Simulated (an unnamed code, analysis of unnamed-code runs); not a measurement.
**GaN (F-43m):H_i (0), local modes and isotope shifts**

Which modes are local to H_i in GaN (F-43m), and how do they shift with mass?

Method: plane-wave PAW DFT, PBE; finite-displacement force constants among the atoms nearest to a defect, the others at rest; PAW set soft_1, in the unnamed code.

### 1. The structure

The cell holds 55 atoms: 27 Ga, 27 N and 1 H. Cell: a = 9.650 Å, b = 9.650 Å, c = 9.650 Å, α = 60.0°, β = 60.0°, γ = 60.0°. It derives from GaN (space group F-43m). Nearest the centre at fractional (0.375, 0.542, 0.375): H55 at 0.51 Å, N28 at 1.27 Å, Ga33 at 1.49 Å, N32 at 2.48 Å, Ga29 at 2.50 Å, N16 at 2.53 Å, N34 at 2.53 Å, Ga27 at 2.60 Å.

As a file:

```xyz
55
Lattice="0.0000 6.8233 6.8233 6.8233 0.0000 6.8233 6.8233 6.8233 0.0000" Properties=species:S:1:pos:R:3 pbc="T T T"
Ga    0.0088   -0.0039    0.0000
N     1.1479    1.1276    1.1472
Ga    2.3130    2.2381    0.0139
N     3.4212    3.4060    1.1436
Ga    4.5628    4.5470    0.0027
N     5.6920    5.6897    1.1380
Ga    2.2799   -0.0114    2.2918
N     3.4194    1.1292    3.4205
Ga    4.5565    2.2662    2.2835
N     5.6839    3.4210    3.4140
Ga    6.8260    4.5503    2.2703
N     7.9592    5.6749    3.4285
Ga    4.5641   -0.0023    4.5520
N     5.7012    1.1394    5.6855
Ga    6.8151    2.2732    4.5402
N     8.0039    3.3864    5.6728
Ga    9.1288    4.5578    4.5402
N    10.2502    5.6838    5.6891
Ga    0.0184    2.2285    2.3211
N     1.1479    3.4025    3.4221
Ga    2.3130    4.5358    2.3115
N     3.3868    5.7172    3.3785
Ga    4.5532    6.8352    2.2549
N     5.6855    7.9521    3.4208
Ga    2.2799    2.2579    4.5610
N     3.4173    3.4144    5.6828
Ga    4.4612    4.5294    4.4612
N     5.4684    5.8252    5.5476
Ga    6.8450    6.8378    4.5350
N     7.9592    7.9445    5.6980
Ga    4.5632    2.2749    6.8044
N     5.7152    3.4034    7.9696
Ga    7.1602    4.2781    7.0949
N     8.0039    5.7002    7.9865
Ga    9.1288    6.8327    6.8151
N    10.2486    7.9813    7.9497
Ga    0.0088    4.5496    4.5536
N     1.1467    5.6937    5.6792
Ga    2.2529    6.8413    4.5317
N     3.3868    7.9944    5.6558
Ga    4.5532    9.1180    4.5377
N     5.6920   10.2349    5.6833
Ga    2.2746    4.5544    6.8185
N     3.4172    5.6901    7.9586
Ga    4.4612    6.9116    6.8435
N     5.6839    7.9589    7.9519
Ga    6.8260    9.1026    6.8226
N     7.9612   10.2432    7.9530
Ga    4.5632    4.5685    9.0980
N     5.7012    5.6874   10.2335
Ga    6.8150    6.8328    9.0998
N     7.9530    7.9804   10.2158
Ga    9.1019    9.1122    9.0840
N    10.2486   10.2465   10.2149
H     5.7459    5.1347    6.2377
```

The cell's shortest repeat is 9.6 Å.

### 2. Vibrational modes, charge 0, moment 1

Forces under small displacements give the force constants. A mode that lives on the defect needs only the atoms around it, at up to six displacements each.

The 5 atoms nearest to the defect's light atom are displaced in turn, the others stay at rest.

Input file phon.q0_M1/input.yaml:

```yaml
crystal:
  lattice:
    - [0.0, 6.82326035, 6.82326035]
    - [6.82326035, 0.0, 6.82326035]
    - [6.82326035, 6.82326035, 0.0]
  atoms:
    - { symbol: Ga, position: [-0.00092686739, 0.00093400918, 0.00036157666] }
    - { symbol: "N", position: [0.08257604355, 0.08555568019, 0.08267825842] }
    - { symbol: Ga, position: [-0.00447049451, 0.00650039692, 0.33248440629] }
    - { symbol: "N", position: [0.08268701042, 0.0849146114, 0.41649412517] }
    - { symbol: Ga, position: [-0.00096160123, 0.00135586945, 0.66735468986] }
    - { symbol: "N", position: [0.08321989253, 0.08356069026, 0.7506434847] }
    - { symbol: Ga, position: [2.972099e-05, 0.33584408729, -0.00170426913] }
    - { symbol: "N", position: [0.08281887539, 0.41847721688, 0.08266666564] }
    - { symbol: Ga, position: [-0.00050458278, 0.33516544728, 0.33263015724] }
    - { symbol: "N", position: [0.08435166015, 0.41599831206, 0.4170225743] }
    - { symbol: Ga, position: [-0.00039078643, 0.33312244414, 0.66727593724] }
    - { symbol: "N", position: [0.08384218852, 0.41862591334, 0.74785256517] }
    - { symbol: Ga, position: [-0.00105834988, 0.66818744007, 0.00071735976] }
    - { symbol: "N", position: [0.08234861089, 0.75090050806, 0.08464613446] }
    - { symbol: Ga, position: [-0.00012160187, 0.66552238353, 0.33327494034] }
    - { symbol: "N", position: [0.0773328577, 0.75405516238, 0.41897366789] }
    - { symbol: Ga, position: [-0.00225322456, 0.66766019806, 0.67023145132] }
    - { symbol: "N", position: [0.08227274028, 0.75150607725, 0.75073476196] }
    - { symbol: Ga, position: [0.33204130823, 0.00813735217, -0.0054382115] }
    - { symbol: "N", position: [0.41597816114, 0.08555141807, 0.08267772426] }
    - { symbol: Ga, position: [0.33226891636, 0.00650071655, 0.33248405391] }
    - { symbol: "N", position: [0.41834208793, 0.07679945326, 0.41956042156] }
    - { symbol: Ga, position: [0.33245824713, -0.00198518225, 0.66929727658] }
    - { symbol: "N", position: [0.41676665103, 0.08457369799, 0.74867759897] }
    - { symbol: Ga, position: [0.33261398332, 0.33584173245, -0.00170104471] }
    - { symbol: "N", position: [0.4162198427, 0.41664411163, 0.08418100727] }
    - { symbol: Ga, position: [0.33191182326, 0.32190641923, 0.33191273537] }
    - { symbol: "N", position: [0.43267079579, 0.38037669768, 0.42105626406] }
    - { symbol: Ga, position: [0.33179139006, 0.33284612189, 0.67034663703] }
    - { symbol: "N", position: [0.41646660318, 0.41862169316, 0.74785269322] }
    - { symbol: Ga, position: [0.33093018886, 0.66630687126, 0.00247150164] }
    - { symbol: "N", position: [0.41458930347, 0.75340879999, 0.0842011291] }
    - { symbol: Ga, position: [0.30870793817, 0.73110172893, 0.31827289345] }
    - { symbol: "N", position: [0.4164321561, 0.75405344344, 0.41897502994] }
    - { symbol: Ga, position: [0.33114673971, 0.66765768609, 0.67023623924] }
    - { symbol: "N", position: [0.41639647203, 0.74868584032, 0.7533231032] }
    - { symbol: Ga, position: [0.66642068813, 0.00093706475, 0.00035927635] }
    - { symbol: "N", position: [0.74936595154, 0.08296622285, 0.0850926629] }
    - { symbol: Ga, position: [0.66830916379, -0.00415633209, 0.33433455785] }
    - { symbol: "N", position: [0.75208368951, 0.07681082539, 0.41955509521] }
    - { symbol: Ga, position: [0.66701804201, -0.00198154881, 0.66929065923] }
    - { symbol: "N", position: [0.74936444964, 0.0835606507, 0.75064133881] }
    - { symbol: Ga, position: [0.6667166161, 0.33259259882, 0.00076266294] }
    - { symbol: "N", position: [0.74974220417, 0.41664591227, 0.08417763299] }
    - { symbol: Ga, position: [0.68104141585, 0.32191816654, 0.33190675635] }
    - { symbol: "N", position: [0.74941256862, 0.41599720592, 0.41702133533] }
    - { symbol: Ga, position: [0.66678326064, 0.33311955672, 0.66727770873] }
    - { symbol: "N", position: [0.75001007434, 0.41556376435, 0.75120594815] }
    - { symbol: Ga, position: [0.66708038404, 0.66630499881, 0.00246875087] }
    - { symbol: "N", position: [0.7488904753, 0.75090111751, 0.08464639773] }
    - { symbol: Ga, position: [0.66811975045, 0.66552143137, 0.33327456658] }
    - { symbol: "N", position: [0.75060924913, 0.74659994003, 0.41897585883] }
    - { symbol: Ga, position: [0.66641942064, 0.66490932139, 0.66904599345] }
    - { symbol: "N", position: [0.74838325927, 0.74869023093, 0.75332116399] }
    - { symbol: H, position: [0.41230925604, 0.50187971305, 0.34022499067] }
  host:
    repeats: [3, 3, 3]
    atoms:
      - { symbol: Ga, position: [0.0, 0.0, 0.0] }
      - { symbol: "N", position: [0.25, 0.25, 0.25] }
basis:
  ecutwfc: 420
  xc_grid: 2
hamiltonian:
  xc: pbe
  pseudopotentials: { kind: paw, paw: { folder: soft_1 } }
kpoints:
  mp_grid: { grid: [1, 1, 1] }
magnetization:
  spin_polarized: true
  initial_magnetization: 1
  spin_locking: { lock_magnetization: hard }
scf:
  occupations: { method: fermi_dirac, width: 0.01 }
  max_iter: 80
output: {}
checkpoint:
  read: "../q0_M1.relax_smeared.run"
  write: "../phon.q0_M1.run"
  compress: false
  write_wavefunctions: false
  write_every: 100000
phonons:
  supercell: [1, 1, 1]
  displaced_sites: [26, 27, 32, 44, 54]
```

Command:

```
$ dft run input.yaml --threads 4 --pin off --max-ram 7536MiB --backend cpu --events-out ev --progress --plain --runs-dir out
```

Numbers of over 12 decimals in the logs are rounded to 6 here.

What it wrote:

```text
[... repeated set-up lines and file paths are left out, and long positions are rounded to six places ...]
Engine: dft, aarch64-unknown-linux-gnu
Pseudopotentials: kind: paw
Pseudopotential: Ga, paw, valence charge 13, recommended cutoff 420 eV (normal), soft_1/Ga.paw
Pseudopotential: N, paw, valence charge 5, recommended cutoff 420 eV (normal), soft_1/N.paw
Pseudopotential: H, paw, valence charge 1, recommended cutoff 420 eV (normal), soft_1/H.paw
Functional definition: PBE
  parameter kappa = 0.804
  parameter beta = 0.066725
  exchange = pbe_x(kappa = kappa, mu = beta*pi^2/3)
  correlation = pbe_c(beta = beta)
Crystal: 55 atoms, lattice volume = 635.339 Å³
Basis set: ecut = 420 eV, 12387 PW (Γ), exchange–correlation on 144×144×144 points (8 copies of the dense FFT grid, shifted against one another)
Bands: 299, of which v1, the nominal top of the filled ones, is band 244 counted from 1 (243 counted from 0)
Symmetry: 1 space group operations
k-points: 1
Non-local potential: Ga, projectors of the file, l = 0: 2, l = 1: 2, l = 2: 3, l = 3: 1
Non-local potential: N, projectors of the file, l = 0: 2, l = 1: 2, l = 2: 1
Non-local potential: H, projectors of the file, l = 0: 2, l = 1: 1
PAW form: soft (Blöchl's): semilocal exchange-correlation on the pseudo side does not see the compensation charge
PAW one-centre angular grid: Ga, 590 points (default); XC on 64 Gauss nodes
PAW one-centre angular grid: N, 110 points (default); XC on 64 Gauss nodes
PAW one-centre angular grid: H, 110 points (default); XC on 64 Gauss nodes
Initial density: read from a saved state, or passed on in memory by an earlier SCF of this step, an earlier step, the calling program or the single point that the run made first
Stability of the state it starts from, as read at its close in the collinear treatment: not read negative (Ritz values of 1 − χ₀K, real part plus size of imaginary part, from 1.1 to 1.3, by its mixing steps under no symmetry); [...]
Starting moments: Σ|m| = 1 μB on 55 of 55 sites; this step starts from the density that it was given
Initial wavefunctions: those read from a saved state, or passed on in memory by an earlier step or the calling program
Functional: x = pbe(κ = 0.804, μ = 0.219515), c = pbe(β = 0.066725)
iter 1 solved again at ethr=5.09e-12 eV; its pass at ethr=3.10e-3 eV (dr2=2.48e-8 eV) is discarded
SCF iter   1: F=—  HF=-112540.150528 eV  |F-HF|=—  |Δ(HF+E_count)|=         —  Δρ=9.82e-7 (↑9.71e-7 ↓9.82e-7)  dr2=2.47e-8  dr2_m=4.69e-11  M=1.000 μB ∫|m|=1.131 μB  β_m=0.30  ethr=5.09e-12  ⟨swp⟩=2.0  Hψ=1663  notcnv=0
preconditioner: auto → Resta (q_TF=auto, 2.610 Å⁻¹)  ε∞=5.0  [insulator: Δε(μ)=1.447 eV  Ē_g=16.330 eV  σ=0.010 eV  W_gap=1.00  n_scr=180 (ndim 8)  ℏωp=32.5 eV  f_vac=0.005  D(μ)=0.00/eV (n_scr^D=0)  ε∞_Penn≈5.0]
spin=Collinear: Resta preconditioning applied to the charge; magnetization (m = ρ↑ − ρ↓) channel mixes plain (no charge-response kernel on spin).
SCF iter   2: F=—  HF=-112540.150528 eV  |F-HF|=—  |Δ(HF+E_count)|=   1.99e-9  Δρ=6.85e-7 (↑6.81e-7 ↓6.85e-7)  dr2=1.30e-8  dr2_m=2.67e-11  M=1.000 μB ∫|m|=1.131 μB  β_m=0.59  ethr=5.08e-12  ⟨swp⟩=2.0  Hψ=1000  notcnv=0
SCF iter   3: F=—  HF=-112540.150528 eV  |F-HF|=—  |Δ(HF+E_count)|=   6.14e-9  Δρ=2.63e-7 (↑2.60e-7 ↓2.63e-7)  dr2=2.35e-9  dr2_m=2.15e-12  M=1.000 μB ∫|m|=1.131 μB  β_m=0.66  ethr=2.67e-12  ⟨swp⟩=2.0  Hψ=1071  notcnv=0
SCF iter   4: F=—  HF=-112540.150528 eV  |F-HF|=—  |Δ(HF+E_count)|=   1.37e-9  Δρ=8.28e-8 (↑8.28e-8 ↓8.18e-8)  dr2=1.92e-10  dr2_m=1.47e-13  M=1.000 μB ∫|m|=1.131 μB  β_m=0.70  ethr=1.00e-12  ⟨swp⟩=2.0  Hψ=1069  notcnv=0
SCF iter   5: F=-112540.150528 eV  HF=-112540.150528 eV  |F-HF|=1.46e-11  |Δ(HF+E_count)|=  5.82e-11  Δρ=3.92e-8 (↑3.92e-8 ↓3.92e-8)  dr2=3.94e-11  dr2_m=1.92e-14  M=1.000 μB ∫|m|=1.131 μB  ethr=1.00e-12  ⟨swp⟩=4.0  Hψ=2042  notcnv=0
[...]
SCF 14 converged in 9 iterations: F = -112540.150503 eV  dr2 = 1.69e-12
[...]
SCF 27 converged in 5 iterations: F = -112540.150461 eV  dr2 = 5.21e-12
[...]
SCF 28 converged in 9 iterations: F = -112540.150465 eV  dr2 = 5.08e-12
[...]
SCF 29 converged in 5 iterations: F = -112540.150476 eV  dr2 = 4.41e-12
[...]
SCF 30 converged in 10 iterations: F = -112540.150450 eV  dr2 = 1.98e-12
[...]
SCF 31 converged in 5 iterations: F = -112540.150490 eV  dr2 = 4.82e-12
SCF converged after 5 iterations
Stability checked in part: among states of this total moment the steps that led to this state did not find it unstable. No probe was made; neither looks for a lower state of another moment (fixed_total_moment; see scf.lower_state_search)
Magnetization: 1.0000 μB (244.0000 up, 243.0000 down)
Absolute magnetization: 1.0583 μB (∫|ρ↑−ρ↓|, with the PAW one-centre terms)
Spin contamination: 0.0002 ħ² per cell (⟨S²⟩ above its minimum at these occupations)
Per-site moments (μB) at R_I (Å): [(0.00356978, 0.811570), (0.014394, 0.811050), (0.00306716, 0.792087), [... 52 left out ...]
Free energy (F): -112540.150528 eV
Harris-Foulkes:  -112540.150528 eV  (|F-HF|=1.46e-11)
Internal energy: -112540.150528 eV  (E = F + TS)
E sigma→0 (E₀):  -112540.150528 eV
Fermi energy:    10.819880 (↑ 11.650941, ↓ 10.134612) eV
--- Per-component energies (eV) ---
  E_band       = -297.548282
  E_kinetic    = 6523.884769
  E_local      = -38960.937242  (includes V_loc(G=0)·N_el)
  E_nonlocal   = -1474.167766
  E_hartree    = 24471.795640
  E_xc         = -3305.574086
  E_vxc        = -3539.105144  (∫ρ·V_xc dr)
  E_paw        = -57373.722553  (= ΣΔE_a)
  E_vpaw       = -11790.833377  (= ΣTr[D̂ρ^β])
  E_aug_tail   = 0.019094  (compensation charges beyond the density's cutoff)
  E_ewald      = -42421.448384
  E_smearing   = -0.000000  (= −TS)
  E_closure    = -0.000000  (closes the sum)
  Σ components = -112540.150528   (vs F -112540.150528, Δ=0.00e0)
--- Forces (eV/Å), atoms counted from 1 ---
  atom   1  Ga    -0.00086652     0.00124637    -0.00028209
  atom   2  N      0.00052340    -0.00058972     0.00284475
  [... 9 atoms left out ...]
  atom  12  N     -0.00168615     0.00095902    -0.00010922
  [... 3 atoms left out ...]
  atom  16  N      0.00116811     0.00124759     0.00027651
  [... 10 atoms left out ...]
  atom  27  Ga     0.00396187     0.00849516     0.00262596
  atom  28  N      0.00113725     0.00228099    -0.00228222
  atom  29  Ga    -0.00683899    -0.00613116     0.00721611
  [... 2 atoms left out ...]
  atom  32  N     -0.00296783    -0.00089534     0.00069583
  atom  33  Ga     0.00528918     0.00477888    -0.00353825
  atom  34  N      0.00116830    -0.00081437    -0.00172793
  [... 10 atoms left out ...]
  atom  45  Ga     0.00471770    -0.00221512    -0.00807313
  [... 9 atoms left out ...]
  atom  55  H     -0.00211435     0.00217035    -0.00189997
  max |Σ_I F_I| component: 3.93e-6 eV/Å
--- Band table (eV) ---
  k-point 0 ↑: bands = ["-6.9390", "-6.3629", "-6.0008", "-5.9654", [... 291 left out ...] "17.9170", "18.9652", "19.1425", "19.2166"]
  k-point 0 ↓: bands = ["-6.9148", "-6.3383", "-5.9806", "-5.9464", [... 291 left out ...] "17.9798", "19.0078", "19.1831", "19.2597"]
--- Phonons: 30 displaced members + reference (amplitude 0.0025 Å, Σ member SCF iterations 211) ---
  symmetry images taken by strict's conditions (phonons.symmetry_images: auto; settled by no image being taken that strict refuses)
  force constants formed among 5 of 55 sites (Ga 26, N 27, Ga 32, Ga 44, H 54); the other 50 at rest. The modes move the named sites alone.
  the frequencies, the zero-point energy and the sums are of the block with the acoustic sum rule laid on its rows. Row sums over every site: 2.9e-4 eV/Å² at the most
  transpose residual: 3.1e-4 eV/Å²
  largest component of a force at the reference: 8.5e-3 eV/Å on a named site, 7.2e-3 eV/Å on a site at rest
  frequencies among the named sites at Γ of the cell (cm⁻¹): 125.22 174.05 245.22 254.83 257.48 263.82 276.11 283.42 301.61 330.08 530.78 573.54 679.24 847.33 3462.28
  unstable modes among the named sites: 0
  frequencies as built, with no sum rule (cm⁻¹): 125.22 174.05 245.21 254.83 257.48 263.82 276.11 283.42 301.61 330.08 530.78 573.54 679.24 847.34 3462.29
  zero-point energy: 0.533442 eV/cell   skipped modes (ω ≤ 0): 0
  not written: the harmonic force-constant file, the file of eigenvectors (these modes' are written with the force constants), the density of states and the dispersion, which are of every site
```

Wall time 5.4 min (4 threads of Arm Neoverse V1, shared host); peak memory 1.5 GiB; 21 min of CPU time.

Reading the cycles: dr2 is the Hartree energy of the density residual (eV), the measure of convergence; HF is the Harris–Foulkes estimate of the energy, which meets the free energy F at convergence.

Frequencies (cm⁻¹): 125, 174, 245, 255, 257, 264, 276, 283, 302, 330, 531, 574, 679, 847, 3462.

The highest modes, neighbours within 0.3 cm⁻¹ together, with the atoms that hold the largest share of the mass-weighted motion:

```csv
mode (cm⁻¹),modes,mostly on,share
3462,1,H55,0.94
847,1,H55,0.75
679,1,H55,0.84
574,1,N28,0.80
531,1,N28,0.89
330,1,N28,0.53
302,1,Ga33,0.97
283,1,3 Ga atoms,0.92
276,1,3 Ga atoms,0.96
264,1,3 Ga atoms,0.95
257,1,2 Ga atoms,0.97
255,1,2 Ga atoms,1.00
```

Displacements in the mode at 3462 cm⁻¹, the longest set to 1:

```csv
atom,x,y,z
H55,-0.33,0.67,-0.67
N28,0.02,-0.05,0.05
```

The same force constants with one atom's mass changed (harmonic; one of equivalent atoms and modes; a selection: the three modes with most weight on each atom were tried, and rows pass where the shift fits the atom's share). 0.113 u is the muon, whose zero-point motion makes the harmonic value poor.

```csv
atom,mass (u),new mass (u),mode (cm⁻¹),with the new mass (cm⁻¹),old over new
H55,1.008,0.113,3462,10054,0.344
H55,1.008,2.014,3462,2521,1.373
H55,1.008,2.014,847,678,1.250
H55,1.008,3.016,3462,2119,1.634
H55,1.008,3.016,679,410,1.656
N28,14.007,15.000,574,558,1.028
N28,14.007,15.000,531,515,1.031
N28,14.007,15.000,330,324,1.018
```

### 3. Results

| Quantity | Value |
| --- | --- |
| atoms displaced | 5 |
| highest modes | 3462, 847, 679, 574 cm⁻¹ |
| highest mode lies on | H55, share 0.94 |

In words: The highest mode among the displaced atoms lies at 3462 cm⁻¹, with a share of 0.94 on H55. More than 3 % above the host's highest zone-centre mode (690 cm⁻¹, from a linear-response run of the host's unit cell, which may be at another functional or a lower cutoff, so it is good to some per cent) lie 3462 cm⁻¹ (H55), 847 cm⁻¹ (H55). A mode above the host's spectrum can't spread into the crystal, and holding atoms can only lower the highest mode, so that one is local unless the host has higher modes off the zone centre. In the relaxed cell the nearest neighbours of H55 are N28 at 1.01 Å, Ga33 at 1.86 Å and Ga27 at 2.27 Å. Whether the electrons beyond those of H⁺ bind to the hydrogen or fill the cell's lowest conduction state wasn't tested here; in the second case these are the modes of H⁺ beside free electrons. Deuterium moves the 3462 cm⁻¹ mode to 2521 cm⁻¹, a ratio of 1.373 against √2 = 1.414 for a hydrogen on a fixed wall. These values are harmonic: anharmonicity lowers a free stretch of hydrogen by some per cent, and for hydrogen in a short hydrogen bond or a bridge it is much larger. Limits: harmonic modes at zero temperature, the far atoms held, one cell of 55 atoms sampled at the zone centre, and PBE's own bond lengths, which move frequencies by a few per cent.

[Logs are printed without paths, hosts, clocks, repeated set-up lines and the standing remarks that a program may print on its own settings, such as how far it seeks lower states.]

[Hosts, paths, dates, database ids (printed as entryN), source tags and the programs' standing remarks are cut or masked in the printed files.]

[For some hosts the program warned that the k-mesh of the response run may be too coarse for force constants and the static dielectric constant; such warnings are not shown here.]
